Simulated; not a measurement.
# Simulated STM of Ru(0001)-(2x1)-Se, fcc site, part 2 of 2

Aim: Tersoff-Hamann images and vacuum spectra of Ru(0001)-(2x1)-Se, fcc site.

Plane-wave DFT, PBE-D3(BJ), built-in PAW (the session's first sound run).

So far. Step 2 (Relaxing the slab): The work function of the upper face is 4.42 eV.

### Step 3. Images and spectra (continued)

Band density in the ca plane at fractional y = 0.000, with atoms of Ru within 0.2 Å of it.

Ten even steps from '0' (0.00 Å⁻³) to '9' (0.54 Å⁻³), each cell a mean:
```
00000025531000000158741000000000000000000000
01100012310000000133320000000000000000000000
12221000000011100001100000000000000000000000
12221000000011110000000000000000000000000000
11110001110001100012210000000000000000000000
00000024421000000145631000000000000000000000
00000135641000000149720000000000000000000000
00000025531000000278620000000000000000000000
11100012310000000133310000000000000000000000
12221000000001100001100011000000000000000000
12221000000001110000000011000000000000000000
11110001110000000011110001000000000000000000
00000014421000000155630000000000000000000000
00000025631000000159730000000000000000000000
```
Columns run along c (16.0 Å, from fractional 0.31 to 0.93 of the cell), rows up along a (5.4 Å). Atoms in or near the plane, at fractional coordinates: Ru at (0.41, 0.00), Ru at (0.41, 0.50), Ru at (0.58, 0.00), Ru at (0.58, 0.50).

By hand: a state at energy E under a flat barrier decays with κ = 0.512 √(barrier in eV) Å⁻¹. For the window at +0.1 V the mean barrier is 4.42 − (+0.05) = 4.37 eV, so κ = 1.07 Å⁻¹ for states at the zone centre; the fit gives 1.29 Å⁻¹. It is larger, as for states with momentum along the surface, which decay faster.

Over the biases and setpoints the corrugation runs from 0.29 to 1.2 Å.

### Step 4. A changed input

A run with a changed input: it repeats the earlier run that gave the images with kpoints.mp_grid.grid from [12, 24, 1] to [3, 6, 1]; its output block differs too.

input.yaml reads:

```yaml
crystal:
  lattice:
    - [5.4, 0.0, 0.0]
    - [1.35, 2.3382685902, 0.0]
    - [0.0, 0.0, 25.6352504499]
  atoms:
    - { symbol: Ru, position: [0.33333333, 0.66666667, 0.3315746814] }
    - { symbol: Ru, position: [0.83333333, 0.66666667, 0.3315746814] }
    - { symbol: Ru, position: [0.0, 0.0, 0.4149910695] }
    - { symbol: Ru, position: [0.5, 0.0, 0.4149910695] }
    - { symbol: Ru, position: [0.3341865806, 0.6658134194, 0.4984330822] }
    - { symbol: Ru, position: [0.8350607794, 0.6649392206, 0.4971176688] }
    - { symbol: Ru, position: [-0.0009984866, 0.0009984866, 0.5804709671] }
    - { symbol: Ru, position: [0.498247294, 0.001752706, 0.5793559351] }
    - { symbol: Se, position: [0.1962768358, 0.3037231642, 0.6572807927] }
kpoints:
  mp_grid: { grid: [3, 6, 1] }
hamiltonian:
  xc: pbe
  dispersion: d3bj
scf:
  occupations: { method: fermi_dirac, width: 0.05 }
  convergence: { dr2_threshold: 1.0e-09 }
  n_extra_bands: 20
efield:
  axis: 3
  dipole_correction: true
  ramp_position: 0.97
  ramp_width: 0.06
output:
  band_densities: [{ e_range: [-0.5, 0] }, { e_range: [0, 0.5] }]
  write_potential: true
  write_density: true
  volumetric_format: npy
```

On the command line:

```
$ dft run input.yaml --threads 4 --pin off --max-ram 6144MiB --backend cpu --events-out ev --progress --plain --runs-dir out
```

The job ended after 7.8 s (4 threads of Intel Xeon Platinum 8559C (Emerald Rapids), shared host; peak memory 1 GiB).

| quantity | this run | earlier run | difference |
| --- | --- | --- | --- |
| work function, upper face (eV) | 4.321 | 4.420 | -0.099 |
| work function, lower face (eV) | 4.897 | 5.026 | -0.13 |
| dipole along the normal (e·Å) | 0.04023 | 0.04231 | -0.0021 |
| decay constant at -0.5 V (Å⁻¹) | 1.371 | 1.283 | 0.088 |
| corrugation at -0.5 V, setpoint from 2.5 Å (Å) | 1.220 | 1.059 | 0.16 |
| decay constant at +0.5 V (Å⁻¹) | 1.176 | 1.175 | 4.7e-4 |
| corrugation at +0.5 V, setpoint from 2.5 Å (Å) | 1.168 | 1.164 | 0.0041 |

What moves beyond 0.01 in its unit (for the dipole 0.5 % and 5e-5 e·Å, for corrugations under 0.1 Å a tenth of their size): corrugation at -0.5 V, setpoint from 2.5 Å (+0.161 Å), work function, lower face (-0.129 eV), work function, upper face (-0.0991 eV), dipole along the normal (-0.00208 e·Å) and decay constant at -0.5 V (+0.088 Å⁻¹).

The change shows in the results, which are not taken further.

### Step 5. The same run with other settings

An input spoilt on purpose, to show how the run answers: it repeats the earlier run that gave the images with efield.ramp_width from 0.06 to 0.9, and scf.max_iter set to 80; its output block differs too.

Edit input.yaml of step 4 so:

```diff
@@ -16,3 +16,3 @@
 kpoints:
-  mp_grid: { grid: [3, 6, 1] }
+  mp_grid: { grid: [12, 24, 1] }
 hamiltonian:
@@ -24,2 +24,3 @@
   n_extra_bands: 20
+  max_iter: 80
 efield:
@@ -28,3 +29,3 @@
   ramp_position: 0.97
-  ramp_width: 0.06
+  ramp_width: 0.9
 output:
```

Run time: 0.58 s. Hardware: 4 threads; peak memory 1.1 GiB.

The input was rejected at the start.

The program's message: “Error: efield: ion 0 (Ru) at fractional coordinate 0.3316 along the field axis lies inside the sawtooth ramp with 2 of the planes that the density is read on at each end, [0.9589, 0.8811] — the ramp m …”

The fault put into the input: a ramp so wide that it reaches the atoms.

### Step 6. Summary of results

```
work function                                                         : 4.42 eV
filled states, sample bias -0.1 V, setpoint the mean density at 2.5 Å : corrugation 1.1 Å, highest 0.8 Å off the nearest upper atom (Se)
filled states, sample bias -0.1 V, setpoint the mean density at 4 Å   : corrugation 0.47 Å, highest 1.4 Å off the nearest upper atom (Se)
filled states, sample bias -0.5 V, setpoint the mean density at 2.5 Å : corrugation 1.1 Å, highest 1.4 Å off the nearest upper atom (Se)
filled states, sample bias -0.5 V, setpoint the mean density at 4 Å   : corrugation 0.43 Å, highest 1.3 Å off the nearest upper atom (Se)
filled states, sample bias -1 V, setpoint the mean density at 2.5 Å   : corrugation 1.1 Å, highest over Se
filled states, sample bias -1 V, setpoint the mean density at 4 Å     : corrugation 0.45 Å, highest over Se
empty states, sample bias +0.1 V, setpoint the mean density at 2.5 Å  : corrugation 1.1 Å, highest 1.3 Å off the nearest upper atom (Se)
empty states, sample bias +0.1 V, setpoint the mean density at 4 Å    : corrugation 0.48 Å, highest 1.4 Å off the nearest upper atom (Se)
empty states, sample bias +0.5 V, setpoint the mean density at 2.5 Å  : corrugation 1.2 Å, highest over Se
empty states, sample bias +0.5 V, setpoint the mean density at 4 Å    : corrugation 0.41 Å, highest over Se
empty states, sample bias +1 V, setpoint the mean density at 2.5 Å    : corrugation 0.84 Å, highest over Se
empty states, sample bias +1 V, setpoint the mean density at 4 Å      : corrugation 0.29 Å, highest over Se
```

**Reading.** The bright spots lie over a point to the side of Se or, by bias and height, over a site between the upper atoms or, by bias and height, over Se in the filled states and over a site between the upper atoms or, by bias and height, over Se in the empty states, with corrugations from 0.29 to 1.2 Å. Between 3 and 5 Å the density falls as exp(−2κz) with κ from 1.15 to 1.29 Å⁻¹, so the current drops by a factor of 9.9 to 13 per ångström. Windows of 0.1 eV or less hold few states of the mesh, so their images are sensitive to sampling. The Tersoff-Hamann model takes an s-wave tip and leaves out forces between tip and sample. Images nearer than 3 Å are at the edge of what it can describe. The in-plane cell was held at the value typed in, not relaxed. Spin-orbit coupling is left out, which matters for the bands of elements this heavy.

[Logs are printed without paths, hosts, clocks, repeated set-up lines and the standing remarks that a program may print on its own settings, such as how far it seeks lower states.]

[Hosts, paths, dates, database ids (printed as entryN), source tags and the programs' standing remarks are cut or masked in the printed files.]
